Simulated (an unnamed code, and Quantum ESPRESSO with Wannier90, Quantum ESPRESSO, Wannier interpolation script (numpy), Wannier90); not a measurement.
# Do two codes agree on the Hall response of free-standing triangular Nb monolayer, spacing 2.904 A?

Aim: run one cell of free-standing triangular Nb monolayer, spacing 2.904 A through two programs and see how far the Hall conductivities agree.

Program: unnamed code, and Quantum ESPRESSO with Wannier90. Level of theory: PBE, plane waves, spinors with spin–orbit coupling; Wannier interpolation. Results are calculated unless marked as measured.

## 1. The starting structure

The cell holds 1 atom: 1 Nb. Its edges and angles: a = 2.904 Å, b = 2.904 Å, c = 14.000 Å, α = 90.0°, β = 90.0°, γ = 120.0°. model lattice. Vacuum lies along c.

 

## 2. Self-consistent run, the unnamed code

Anomalous and spin Hall currents need spin–orbit coupling here, so the states are spinors from the start. The run fixes the density and the energy scale for the windows of the Wannier step. With the coupling on, the direction of the moments lowers the symmetry and decides which components may be finite. A path through the zone is solved too, as a test for the model.

Starting order: parallel moments, majority spin along (0.00, 0.00, 1.00).

File input.yaml:

```yaml
crystal:
  lattice:
    - [2.904, 0.0, 0.0]
    - [-1.452, 2.514938, 0.0]
    - [0.0, 0.0, 14.0]
  atoms:
    - { symbol: Nb, position: [0.0, 0.0, 0.5], spin: 1.0, spin_axis: [0.0, 0.0, 1.0] }
kpoints:
  mp_grid: { grid: [8, 8, 1] }
  band_path:
    path:
      - [0.0, 0.0, 0.0]
      - [0.499999983, 2.26e-08, 0.0]
      - [0.333333322, 0.3333333672, 0.0]
      - [0.0, 0.0, 0.0]
    npoints: 15
scf:
  occupations: { method: fermi_dirac, width: 0.05 }
  n_extra_bands: 15
  max_iter: 120
hamiltonian:
  xc: pbe
  pseudopotentials: { kind: nc_fr }
magnetization:
  noncollinear: true
  spin_orbit: true
basis:
  ecutwfc: 890.0
output:
  write_bands: true
  eigenvalues: true
checkpoint:
  write: ck
```

The run is started by

```sh
dft run input.yaml --threads 2 --pin off --max-ram 6144MiB --backend cpu --events-out ev --progress --plain --runs-dir out
```

Numbers of over 12 decimals in the logs are rounded to 6 here.

The log of the run:

```text
Warning: basis.ecutwfc = 890 eV is below the records' recommended 1115.666836 eV, and the density's cutoff is lower with it unless basis.ecutrho_ratio is high enough to keep the records' density cutoff: compare with a run at a higher cutoff
scf.n_extra_bands = 15 over 13 filled bands (N_el = 13.0): the run solves 28 bands
Engine: dft, aarch64-unknown-linux-gnu
Pseudopotentials: kind: nc_fr
[...]
k-point 0: bands = [... 9 lower, -4.7210, -1.3519, -1.3519, -0.0147, -0.0147, 0.1361, 0.1361, 0.1638, ... 11 higher]
  k-point 1: bands = [... 9 lower, -4.1388, -1.0980, -1.0980, -0.3792, -0.3792, -0.2076, -0.2076, 0.5599, ... 11 higher]
  k-point 2: bands = [... 9 lower, -3.0562, -1.0667, -1.0667, -0.8120, -0.8120, -0.2127, -0.2127, 1.9164, ... 11 higher]
  k-point 9: bands = [... 9 lower, -1.5501, -1.3539, -1.3539, -0.1563, -0.1563, 0.1147, 0.1147, 1.1655, ... 11 higher]
[key lines of the parts left out:]
SCF converged after 18 iterations
Magnetization: |M| = 0.0000 μB,  M = (+0.0000, +0.0000, -0.0000) μB
Free energy (F): -1692.495027 eV
Fermi energy:    -0.557641 eV
```

It took 33 s on 2 threads of Arm Neoverse V2, shared host; peak memory 0.71 GiB.

This step gave:

- Fermi energy: -0.5576 eV
- magnetization: 0 μB

The moments are lost.

The cutoff lies under the one recommended for these potentials, to save time; total energies need not be converged at it.

## 3. The Wannier set

Hall sums need up to millions of k-points, far too many to solve directly. Wannier functions carry the Hamiltonian from a coarse mesh to any point. States in the frozen window are kept exactly on the mesh, and the wide outer window gives the s and p orbitals states to project on.

Trial orbitals: Nb 5s, Nb 5p and Nb 4d (18 spinor functions). The windows are counted from the Fermi energy of the run before: outer to 38.0 eV above it, frozen to 3.0 eV.

input.yaml, the sections that differ from step 2:

```yaml
kpoints:
  mp_grid: { grid: [8, 8, 1] }
checkpoint:
  read: ck
  post_process_only: true
output:
  wannier:
    kmesh: [5, 5, 1]
    projections:
      - { species: Nb, l: s, shell: 5 }
      - { species: Nb, l: p, shell: 5 }
      - { species: Nb, l: d, shell: 4 }
    seedname: w
    disentanglement: { window: [-4.87, 37.44], frozen_window: [-4.87, 2.44] }
# crystal, scf, hamiltonian, magnetization, basis: as in step 2
```

The log of the run:

```text
[...]
Nb: the file doesn't list 5p, so it is added from the neutral free atom
[...]
Crystal: 1 atoms, lattice volume = 102.247 Å³
Basis set: ecut = 890 eV, 6123 PW (Γ)
Bands: 28, of which v1, the nominal top of the filled ones, is band 13 counted from 1 (12 counted from 0)
Symmetry: 12 space group operations + 12 with time reversal
[...]
k-points: 10 of 64 (time reversal used)
[...]
--- Band table (eV; the first three rows and the last of 10) ---
  k-point 0: bands = [... 9 lower, -4.7210, -1.3519, -1.3519, -0.0147, -0.0147, 0.1361, 0.1361, 0.1638, ... 11 higher]
  k-point 1: bands = [... 9 lower, -4.1388, -1.0980, -1.0980, -0.3792, -0.3792, -0.2076, -0.2076, 0.5599, ... 11 higher]
  k-point 2: bands = [... 9 lower, -3.0562, -1.0667, -1.0667, -0.8120, -0.8120, -0.2127, -0.2127, 1.9164, ... 11 higher]
  k-point 9: bands = [... 9 lower, -1.5501, -1.3539, -1.3539, -0.1563, -0.1563, 0.1147, 0.1147, 1.1655, ... 11 higher]
[key lines of the parts left out:]
Magnetization: |M| = 0.0000 μB,  M = (+0.0000, -0.0000, -0.0000) μB
Free energy (F): -1692.495027 eV
Fermi energy:    -0.557641 eV
```

It took 3.6 min on 2 threads; peak memory 1.9 GiB; 7.1 min of CPU time.

The run warns that some states missed the solver's threshold; the test on the path below shows whether that reached the model.

The run wrote the overlaps, projections and energies for the next step.

## 4. Sums over the zone

The spin Berry curvature peaks sharply where spin–orbit coupling splits states near the Fermi energy, so the sum is repeated on finer meshes, and a temperature smooths the occupation step.

A script picks the subspace from the projections, lowers the spread by a short descent, and takes spin and orbital operators from the orthonormalised projections. Pairs of states closer than 0.02 eV are damped in the spin and orbital sums (the key broadening serves the optics alone). Meshes are rounded to multiples of the Wannier mesh, and the results are averaged over the point group, which imposes its zeros and equalities. The tops of the windows are set anew from the energies on the Wannier mesh. The cell holds 14.0 Å along the normal, vacuum included. Logs give S/cm of that cell; tables and results give the sheet's conductance, and components with a current or field along the normal have no meaning. The axis is that of the majority spin, which the programs print as a positive magnetization.

File berry.in:

```
seed = w
model = projections
fermi_energy = -0.55764
temperature = 200
threads = 2
electrons = 5
meshes = 65 65 1  140 140 1  210 210 1
reduce_mesh = true
outer_window = -4.87 36.36
frozen_window = -4.87 2.44
subspace_iterations = 15
spread_steps = 150
start = atomic
broadening = 0.2
bands_file = bands.tsv
path = 0 0 0  0.49999998 2.26e-08 0  0.33333332 0.33333337 0  0 0 0
check_window = 1.5
```

The run is started by

```sh
python berry.py berry.in
```

The log of the run:

```text
Wannier interpolation of Berry-phase quantities

 bands 138, functions 18, k-points 25 (5 5 1), neighbours 8
 states in the outer window: 106 to 128; frozen: 10 to 12
 subspace: Omega_I = 19.2592 A^2 after 15 iterations; least singular value of the projections 3.45e-02; spread descent 12 steps; share on the trial orbitals 0.9313
 total spread 32.2521 A^2
   n      centre (A)                     spread (A^2)
   1    0.0000    0.0000    7.0000     2.3103
   2    0.0000    0.0000    7.0000     2.3103
   3    0.0000    0.0000    7.0000     2.6483
   4    0.0000    0.0000    7.0000     2.6483
   5    0.0000    0.0000    7.0000     2.4726
   6    0.0000    0.0000    7.0000     2.4726
[...]
sums are averaged over 48 operations of the point group (24 with time reversal)
 Fermi level of the model for 5 electrons at 200 K: -0.4516 eV (+106 meV from the typed one)

 bands on the path within 1.5 eV of the Fermi level: miss against the run's own, r.m.s. 27.0 meV, largest 109 meV (578 levels)
 model ready after 3 s

 anomalous Hall conductivity at the Fermi level (S/cm)
   mesh            T = 0: yz          zx          xy    |  T: yz          zx          xy       seconds   points summed
   65   65    1          0.0         0.0         0.0  |         0.0         0.0         0.0       1.0      4225
  140  140    1          0.0         0.0         0.0  |         0.0         0.0         0.0       0.5      2000
  210  210    1          0.0         0.0         0.0  |         0.0         0.0         0.0       1.0      4225
 mesh 65 65 1: spin Hall z:xy x:yz y:zx    -114.0      -1.8      -3.7; orbital    1067.9    -440.6     401.6; Nernst   0.000   0.000   0.000
 mesh 140 140 1: spin Hall z:xy x:yz y:zx    -112.7      -1.8      -3.6; orbital    1066.1    -440.6     401.2; Nernst   0.000   0.000   0.000
 mesh 210 210 1: spin Hall z:xy x:yz y:zx    -112.8      -1.8      -3.6; orbital    1066.0    -440.9     401.5; Nernst   0.000   0.000   0.000
 largest part removed by the averaging on the shifted mesh 65 65 1 (noise of model and mesh): ahc 0, shc 0, ohc 2

 at the Fermi level, T = 200 K: states below 5.001, density of states 2.059 /eV a cell
[...]
plasma energies xx yy zz (eV):    4.775    4.775    0.000
[...]
spin Hall conductivity ((hbar/e) S/cm); rows current, columns field
   x         0.0        0.0        0.0
             0.0        0.0       -1.8
             0.0        3.6        0.0
   y         0.0        0.0        1.8
             0.0        0.0        0.0
            -3.6        0.0        0.0
   z         0.0     -112.8        0.0
           112.8        0.0        0.0
             0.0        0.0        0.0
 orbital (atom-centred) Hall conductivity ((hbar/e) S/cm); rows current, columns field
   x         0.0        0.0        0.0
             0.0        0.0     -440.9
             0.0     -401.5        0.0
   y         0.0        0.0      440.9
             0.0        0.0        0.0
           401.5        0.0        0.0
   z         0.0     1066.0        0.0
         -1066.0        0.0        0.0
             0.0        0.0        0.0
[...]
done after 6 s
```

The job ended after 5.8 s (2 threads; peak memory 0.33 GiB).

Counting electrons on the dense mesh moves the Fermi energy by +106 meV from the typed one; the mesh and smearing of the self-consistent run and the miss of the model all enter. All sums of the script use the moved value.

The model follows the run's bands within 1.5 eV of the Fermi energy to 27 meV r.m.s. and 109 meV at worst, inside the 50 and 400 meV that were set as limits.

On the meshes from coarse to fine the spin Hall component z:xy at 200 K reads -0.412, -0.407 and -0.408 (hbar/e) e²/h. The last step changes it by under 1 %, so at the Fermi energy the sum has settled for this model.

T = 200 K, mesh [210, 210, 1]. Spin Hall conductivity, z:xy against shift of the Fermi energy, zero at the neutral filling:

shift of the Fermi energy (eV), spin Hall conductivity, z:xy ((hbar/e) e²/h) and a bar from the least value:
```
    -1.50       0.05 ##############
    -1.40       0.07 ###############
    -1.30       0.11 ###############
    -1.20       0.32 #################
    -1.10       1.62 ##############################
    -1.00       0.73 #####################
    -0.90       0.61 ####################
    -0.80       0.53 ###################
    -0.65       0.25 ################
    -0.55       0.05 ##############
    -0.45      -0.23 ############
    -0.35      -1.38 
    -0.25      -0.38 ##########
    -0.15      -1.05 ###
    -0.05      -0.50 #########
     0.00      -0.41 ##########
     0.05      -0.38 ##########
     0.15      -0.46 #########
     0.25      -0.54 ########
     0.35      -0.64 #######
     0.45      -1.04 ###
     0.55      -1.04 ###
     0.65      -0.61 ########
     0.80      -0.26 ###########
     0.90      -0.16 ############
     1.00      -0.05 #############
     1.10       0.19 ################
     1.20       0.66 ####################
     1.30       1.13 #########################
     1.40       0.56 ###################
     1.50      -0.27 ###########
```

## 5. SCF on spinors, Quantum ESPRESSO

The second program starts from the same cell and the same pattern of moments (typed as fractions of the valence charge, somewhat larger).

Starting order: parallel moments, majority spin along (0.00, 0.00, 1.00).

File scf.in:

```
&control
  calculation = 'scf', prefix = 'w', outdir = './tmp', pseudo_dir = './pseudo'
/
&system
  ibrav = 0, nat = 1, ntyp = 1
  ecutwfc = 70
  occupations = 'smearing', smearing = 'mp', degauss = 0.009996
  nbnd = 29
  noncolin = .true., lspinorb = .true.
  starting_magnetization(1) = 0.115, angle1(1) = 0.0000, angle2(1) = 0.0000
/
&electrons
  conv_thr = 1e-09, mixing_beta = 0.4, mixing_mode = 'plain', electron_maxstep = 100
/
CELL_PARAMETERS angstrom
 2.90400000 0.00000000 0.00000000
 -1.45200000 2.51493800 0.00000000
 0.00000000 0.00000000 14.00000000
ATOMIC_SPECIES
 Nb 1.0 Nb.upf
ATOMIC_POSITIONS crystal
 Nb 0.00000000 0.00000000 0.50000000
K_POINTS automatic
 10 10 1 0 0 0
```

The run is started by

```sh
OMP_NUM_THREADS=1 mpirun -n 2 pw.x -nk 2 -in scf.in > scf.out
```

The log of the run:

```text
[excerpt: banner, timings and solver notes left out]
Program PWSCF v.7.5 starts
     bravais-lattice index     =            0
     lattice parameter (alat)  =       5.4878  a.u.
     unit-cell volume          =     689.9991 (a.u.)^3
     number of atoms/cell      =            1
     number of atomic types    =            1
     number of electrons       =        13.00
     number of Kohn-Sham states=           29
[...]
Called by *egterg:
     Called by h_psi:
     General routines
     Parallel routines
=------------------------------------------------------------------------------=
   JOB DONE.
=------------------------------------------------------------------------------=
=------------------------------------------------------------------------------=
   JOB DONE.
=------------------------------------------------------------------------------=
[key lines of the parts left out:]
total magnetization       =     0.00     0.00    -0.00 Bohr mag/cell
!    total energy              =    -124.39726042 Ry
the Fermi energy is    -0.4172 ev
convergence has been achieved in  18 iterations
```

Read from the output:

```yaml
fermi_energy: -0.4172 eV
magnetization: 0, 0, 0 μB
absolute_magnetization: 0 μB
```

The moments are lost.

## 6. States on the Wannier mesh

This interface needs every point of a uniform mesh, without symmetry, and many empty states for the outer window.

File nscf.in:

```
&control
  calculation = 'nscf', prefix = 'w', outdir = './tmp', pseudo_dir = './pseudo', verbosity = 'low'
/
&system
  ibrav = 0, nat = 1, ntyp = 1
  ecutwfc = 70
  occupations = 'smearing', smearing = 'mp', degauss = 0.009996
  nbnd = 89
  noncolin = .true., lspinorb = .true.
  starting_magnetization(1) = 0.115, angle1(1) = 0.0000, angle2(1) = 0.0000
  nosym = .true., noinv = .true.
/
&electrons
  conv_thr = 1e-09, mixing_beta = 0.4, mixing_mode = 'plain', electron_maxstep = 100, diago_full_acc = .true.
/
CELL_PARAMETERS angstrom
 2.90400000 0.00000000 0.00000000
 -1.45200000 2.51493800 0.00000000
 0.00000000 0.00000000 14.00000000
ATOMIC_SPECIES
 Nb 1.0 Nb.upf
ATOMIC_POSITIONS crystal
 Nb 0.00000000 0.00000000 0.50000000
K_POINTS crystal
25
 0.0000000000 0.0000000000 0.0000000000 0.04000000
 0.0000000000 0.2000000000 0.0000000000 0.04000000
 0.0000000000 0.4000000000 0.0000000000 0.04000000
 ... (the rest of the uniform mesh)
```

The run is started by

```sh
OMP_NUM_THREADS=1 mpirun -n 2 pw.x -nk 2 -in nscf.in > nscf.out
```

The log of the run:

```text
[excerpt: banner, timings and solver notes left out]
[banner, memory and clock lines left out]
     bravais-lattice index     =            0
     lattice parameter (alat)  =       5.4878  a.u.
     unit-cell volume          =     689.9991 (a.u.)^3
     number of atoms/cell      =            1
     number of atomic types    =            1
     number of electrons       =        13.00
     number of Kohn-Sham states=           89
     kinetic-energy cutoff     =      70.0000  Ry
     charge density cutoff     =     280.0000  Ry
[...]
19.9341  19.9345  20.5075  20.5096  20.5853  20.5877  21.2799  21.2805
    21.8701  21.8705  22.8597  22.8611  23.0871  23.0878  24.2669  24.2675
    25.3408  25.3412  25.7643  25.7661  25.8416  25.8436  27.0209  27.0215
    27.3868  27.3873  28.2083  28.2087  28.3988  28.3990  29.8093  29.8099
    30.1445
     the Fermi energy is    -0.6400 ev
     (compare with:    -0.4172 eV, computed in scf)
     XML data file, pseudopotentials, collected wavefunctions
```

## 7. Overlaps, projections and spin matrices

Overlaps between neighbouring points give spreads and the position operator; the spin matrices serve the spin current.

File pw2wan.in:

```
&inputpp
  outdir = './tmp', prefix = 'w', seedname = 'w'
  write_mmn = .true., write_amn = .true., write_spn = .true., spn_formatted = .true.
/
```

The run is started by

```sh
OMP_NUM_THREADS=1 mpirun -n 2 pw2wannier90.x -in pw2wan.in > pw2wannier90.out
```

The log of the run:

```text
[excerpt: banner, timings and solver notes left out]
[banner, memory and clock lines left out]
     Reading nscf_save data
     ./tmp/w.save/
     IMPORTANT: XC functional enforced from input :
     Exchange-correlation= PBE
                           (   1   4   3   4   0   0   0)
     Any further DFT definition will be discarded
     Please, verify this is what you really want
     Reading collected, re-writing distributed wavefunctions
      Spin CASE ( non-collinear )
  Wannier mode is: standalone
  -----------------
  *** Reading nnkp
  -----------------
[...]
0.000000    0.000000    2.410468  1  1  1    1.000000
[... cut ...]
  *** Compute  A projections
  Number of local k points =       25
  AMN calculated
  ---------------
  *** Compute  M
  ---------------
  Number of local k points =       25
  MMN calculated
  ------------------
  *** Compute  Spin
  ------------------
  Number of local k points =       25
  SPIN calculated
  *** Orbital terms are not computed
  *** SHC terms are not computed
  ----------------
  *** Write bands
  ----------------
  *** Plot info is not printed
  *** Parity info is not printed
  ------------
  *** Stop pp
  ------------
     Internal routines:
     Internal routines:
```

## 8. Wannier90

The subspace is chosen for smoothness across the zone with the frozen states kept; with no localisation steps the functions are the projections of the trial orbitals on that subspace.

File w.win:

```
num_wann = 18
num_bands = 81
exclude_bands = 1-8
dis_win_max = 28.91
dis_froz_max = 2.58
dis_num_iter = 100
dis_conv_tol = 1e-7
dis_mix_ratio = 0.8
num_iter = 0
conv_tol = 1e-6
conv_window = 4
num_print_cycles = 50
guiding_centres = true
spinors = true
spn_formatted = true
write_u_matrices = true
begin projections
f=0.000000,0.000000,0.500000:s;p;d
end projections
begin unit_cell_cart
ang
 2.90400000 0.00000000 0.00000000
 -1.45200000 2.51493800 0.00000000
 0.00000000 0.00000000 14.00000000
end unit_cell_cart
begin atoms_frac
Nb 0.00000000 0.00000000 0.50000000
end atoms_frac
mp_grid = 5 5 1
begin kpoints
 0.0000000000 0.0000000000 0.0000000000
 0.0000000000 0.2000000000 0.0000000000
 0.0000000000 0.4000000000 0.0000000000
 ... (the rest of the uniform mesh)
end kpoints
```

The run is started by

```sh
OMP_NUM_THREADS=1 mpirun -n 2 wannier90.x w > wannier90.out
```

The log of the run:

```text
[excerpt: banners, tables of k-points and intermediate centres left out]
                                    SYSTEM
                                    ------
                              Lattice Vectors (Ang)
                    a_1     2.904000   0.000000   0.000000
                    a_2    -1.452000   2.514938   0.000000
                    a_3     0.000000   0.000000  14.000000
                   Unit Cell Volume:     102.24732  (Ang^3)
                        Reciprocal-Space Vectors (Ang^-1)
                    b_1     2.163631   1.249173  -0.000000
[...]
 All done: wannier90 exiting
```

This step gave:

```yaml
gauge_invariant_spread: 20.76 Å²
diagonal_spread: 6.17e-4 Å²
off_diagonal_spread: 14.19 Å²
total_spread: 34.95 Å²
```

Interpolated by postw90 (geninterp) along a path through the zone, the model misses the run's bands near the Fermi energy by 24 meV r.m.s. (104 meV at most).

(Part 1 of 2 ends here.)

[Logs and program files are shortened in this print: banners, set-up blocks, solver, clock and traceback lines can be left out without a mark of their own.]

[Logs are printed without paths, hosts, clocks, repeated set-up lines and the standing remarks that a program may print on its own settings, such as how far it seeks lower states.]

[Hosts, paths, dates, database ids (printed as entryN), source tags and the programs' standing remarks are cut or masked in the printed files.]

[Where a cell is said to come from a database of computed structures, the database is the Materials Project.]

[Lattice constants of own cells that a recipe calls measured were typed without a cited source.]
